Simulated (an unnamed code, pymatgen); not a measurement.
# From a powder pattern to the unit cell

The list is the powder pattern of one crystalline phase, taken with neutrons of λ = 1.594 Å. Its formula is FeCu2.

Calculated pattern (pymatgen): kinematic powder neutron diffraction, constant wavelength, bound coherent scattering lengths of natural elements, Lorentz factor 1/(sin² θ cos θ), nuclear scattering alone, no thermal factor. Listed are lines of intensity 0.1 or more between 5° and 80°.

| 2θ (°) | I |
| --- | --- |
| 16.512 | 0.8 |
| 33.380 | 0.2 |
| 37.560 | 0.7 |
| 44.745 | 100.0 |
| 51.035 | 20.0 |
| 52.695 | 38.0 |
| 55.610 | 0.3 |
| 56.956 | 0.3 |
| 63.826 | 0.3 |
| 72.672 | 0.2 |
| 76.414 | 44.6 |
| 77.753 | 21.8 |

Find the lattice, the cell and the symmetry.

A cell with tetragonal axes accounts for every line: 1/d² = (h² + k²)/a² + l²/c². Least squares over the listed lines gives 1/a² = 0.155043 and 1/c² = 0.008115 Å⁻².

```
2θ (°)  1/d² obs  hkl  1/d² calc
16.512   0.03246  002    0.03246
33.380   0.12985  004    0.12985
37.560   0.16316  101    0.16316
44.745   0.22808  103    0.22808
51.035   0.29215  006    0.29215
52.695   0.31009  110    0.31009
55.610   0.34255  112    0.34255
56.956   0.35793  105    0.35793
63.826   0.43994  114    0.43993
72.672   0.55270  107    0.55270
76.414   0.60224  116    0.60224
77.753   0.62017  200    0.62017
```

Cell: a = 2.5396 Å, c = 11.1006 Å; volume 71.6 Å³.

All indices obey h+k+l=2n, so the lattice is body-centred (I). The space group sets no further condition on zones or rows. Absences alone leave I4, I-4, I4/m, I422, I4mm, I-4m2, I-42m and I4/mmm; intensities must choose among them.

In the model, 2 formula units of FeCu2 fill the cell, 11.9 Å³ a site, density 8.49 g/cm³.

Structure used (FeCu2, I4/mmm (no. 139)):

```
site  atom    x    y       z
  4e    Cu  1/2  1/2  0.1667
  2a    Fe    0    0       0
```

The structure is made up (other elements in a known structure type) and was relaxed with DFT (PBE) in that symmetry; it need not be stable.

Wall times of the underlying runs (FeCu2), all on 4 threads of Intel Xeon Platinum 8488C (Sapphire Rapids), shared host:

| program | run | level | atoms | k-mesh | cutoff | wall time |
| --- | --- | --- | --- | --- | --- | --- |
| pymatgen | neutron powder pattern | – | – | – | – | 1.1 s |
| unnamed code | cell relaxation | PBE, spin-polarised | 3 | 12×12×12 | 420 eV | 99 s |

[Logs are printed without paths, hosts, clocks, repeated set-up lines and the standing remarks that a program may print on its own settings, such as how far it seeks lower states.]

[A formula made up here can match a known compound.]
